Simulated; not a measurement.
# Collinear magnetic orders of 1 ML Mn on Nb(110), 2 substrate layers

Wanted: the moments of 1 ML Mn on Nb(110), 2 substrate layers and the energy of each order that was tried.

Calculated with an electronic-structure code; PBEsol; plane-wave spin-polarised DFT, collinear, PAW, self-consistent single point; PAW set soft_1.

Most raw output is cut from this account.

### 1. Starting point

The cell holds 3 atoms: 2 Nb and 1 Mn. Cell: a = 2.882 Å, b = 2.882 Å, c = 18.493 Å, α = 90.0°, β = 90.0°, γ = 109.5°. pseudomorphic film on a typed substrate lattice, hard-sphere layer spacings, unrelaxed, 14 A of vacuum. Vacuum lies along c.

### 2. Start 1: ferro +

The density is converged from the given moments; the state reached depends on that start.

All moments start parallel, the simplest order.

input.yaml

```yaml
crystal:
  lattice:
    - [1.66395, -2.353181, 0.0]
    - [1.66395, 2.353181, 0.0]
    - [0.0, 0.0, 18.493488]
  atoms:
    - { symbol: Nb, position: [0.0, 0.0, 0.378512] }
    - { symbol: Nb, position: [0.5, 0.5, 0.505755] }
    - { symbol: Mn, position: [0.0, 0.0, 0.621488], spin: 3.5 }
magnetization:
  spin_polarized: true
kpoints:
  mp_grid: { grid: [14, 14, 1] }
hamiltonian:
  xc: pbesol
  pseudopotentials: { kind: paw, paw: { folder: soft_1 }, xc_functional: pbe }
scf:
  occupations: { method: fermi_dirac, width: 0.1 }
  lower_state_search: "off"
checkpoint:
  write: ground.run
  compress: false
  write_wavefunctions: false
  write_every: 100000
```

Launch:

```
> dft run input.yaml --threads 4 --pin off --max-ram 8192MiB --backend cpu --events-out ev --progress --plain --runs-dir out
```

Run time: 20 s. Hardware: 4 threads of Intel Xeon Platinum 8259CL at 2.50GHz (Skylake/Cascade Lake), shared host; peak memory 0.66 GiB; 74 s of CPU time.

Site moment by atom:

```
atom  site moment (μB)
 Nb1              0.05
 Nb2             -0.19
 Mn3              3.57
```

The run ends ferromagnetic, with moments up to 3.57 μB.

### 3. Order 2, typed as antiferro q=(1/2,1/2,0) +−

Wavevectors q are in fractions of the reciprocal vectors of the first cell as typed.

Now an order with opposed moments, at the same cutoff and smearing.

The cell is doubled to 6 atoms to hold this order.

input.yaml, the sections that differ from step 2:

```yaml
crystal:
  lattice:
    - [3.3279, -4.706362, 0.0]
    - [3.3279, 0.0, 0.0]
    - [0.0, 0.0, 18.493488]
  atoms:
    - { symbol: Nb, position: [0.0, 0.0, 0.378512] }
    - { symbol: Nb, position: [0.5, 0.0, 0.378512] }
    - { symbol: Nb, position: [0.0, 0.5, 0.505755] }
    - { symbol: Nb, position: [0.5, 0.5, 0.505755] }
    - { symbol: Mn, position: [0.0, 0.0, 0.621488], spin: 3.5 }
    - { symbol: Mn, position: [0.5, 0.0, 0.621488], spin: -3.5 }
kpoints:
  mp_grid: { grid: [7, 14, 1] }
# magnetization, hamiltonian, scf, checkpoint: as in step 2
```

The job ended after 17 s (4 threads; peak memory 1 GiB; 64 s of CPU time).

Site moment by atom:

```
atom  site moment (μB)
 Nb1             -0.02
 Nb2              0.02
 Nb3             -0.28
 Nb4              0.28
 Mn5              3.57
 Mn6             -3.57
```

The run ends antiferromagnetic, with moments up to 3.57 μB, 41.9 meV an atom below the first run in free energy.

### 4. Order 3, typed as antiferro q=(0,1/2,0) +−

This order needs a doubled cell of 6 atoms.

This run holds the same structure in another cell (a 5.764 → 2.882 Å, b 3.328 → 5.764 Å, γ 54.7 → 109.5°).

input.yaml, the sections that differ from step 3:

```yaml
crystal:
  lattice:
    - [1.66395, -2.353181, 0.0]
    - [3.3279, 4.706362, 0.0]
    - [0.0, 0.0, 18.493488]
  atoms:
    - { symbol: Nb, position: [0.0, 0.0, 0.378512] }
    - { symbol: Nb, position: [0.0, 0.5, 0.378512] }
    - { symbol: Nb, position: [0.5, 0.25, 0.505755] }
    - { symbol: Nb, position: [0.5, 0.75, 0.505755] }
    - { symbol: Mn, position: [0.0, 0.0, 0.621488], spin: 3.5 }
    - { symbol: Mn, position: [0.0, 0.5, 0.621488], spin: -3.5 }
kpoints:
  mp_grid: { grid: [14, 7, 1] }
# magnetization, hamiltonian, scf, checkpoint: as in step 3
```

The job ended after 24 s (4 threads; peak memory 1.2 GiB; 91 s of CPU time).

Site moment by atom:

```
atom  site moment (μB)
 Nb1             -0.02
 Nb2              0.02
 Nb3              0.00
 Nb4              0.00
 Mn5              3.59
 Mn6             -3.59
```

The run ends antiferromagnetic, with moments up to 3.59 μB, 5.40 meV an atom below the first run in free energy.

### 5. The states side by side

Lowest of the starts tried; no proof of the ground state. Ranking, by row:

```
               typed order        final state  order kept  energy over the lowest (meV an atom)  energy (meV a magnetic atom)  largest moment (μB)  net moment (μB a cell)  atoms
antiferro q=(1/2,1/2,0) +-  antiferromagnetic         yes                                     0                             0                3.574                       0      6
  antiferro q=(0,1/2,0) +-  antiferromagnetic         yes                                 36.49                         109.5                3.586                       0      6
                   ferro +      ferromagnetic         yes                                  41.9                         125.7                 3.57                   3.647      3
```

### 6. Do the couplings give these energies?

Couplings from a run on the lowest state (constrained moments), for some of the shells:

```
 pair  distance (Å)  mean J (meV)  range within the shell (meV)
Mn–Mn          2.88         -7.82                             0
Mn–Mn          3.33          11.2                             0
Mn–Mn          4.71          1.53                             0
Mn–Mn          5.52         -4.09                             0
Mn–Mn          5.76          1.90                             0
Mn–Mn          6.66         -3.62                             0
Mn–Mn          7.25        -0.552                             0
```

With E = −Σ J e·e over ordered pairs, summed pair by pair out to 8.15 Å, the orders cost (meV a magnetic atom):

```
               typed order  self-consistent  from the couplings
antiferro q=(1/2,1/2,0) +-              0.0                 0.0
  antiferro q=(0,1/2,0) +-            109.5               104.3
                   ferro +            125.7                99.7
```

### 7. What came out

```
lowest state found                : antiferromagnetic (typed antiferro q=(1/2,1/2,0) +−)
largest site moment in that state : 3.57 μB
net moment a cell in that state   : 0 μB
next state                        : antiferromagnetic, 109 meV a magnetic atom higher
```

In words: Of the runs that finished, the antiferromagnetic state from the start «antiferro q=(1/2,1/2,0) +−» lies lowest, with moments up to 3.57 μB, 109 meV a magnetic atom below the next, another antiferromagnetic state. The moments on Mn change by no more than 1 % between the orders, so they keep their size. The couplings rank the orders otherwise than the self-consistent runs; why was not tested.

What this leaves open: Only free energies at a smearing of 0.1 eV are compared; with states at the Fermi level the differences shift at zero width. Only the starts of this study were tried; further patterns, canted and longer-period orders are not in the ranking. The program's own search for lower states was off in the run that this rests on.

[Logs and program files are shortened in this print: banners, set-up blocks, solver, clock and traceback lines can be left out without a mark of their own.]

[Logs are printed without paths, hosts, clocks, repeated set-up lines and the standing remarks that a program may print on its own settings, such as how far it seeks lower states.]

[Hosts, paths, dates, database ids (printed as entryN), source tags and the programs' standing remarks are cut or masked in the printed files.]

[Where a cell is said to come from a database of computed structures, the database is the Materials Project.]
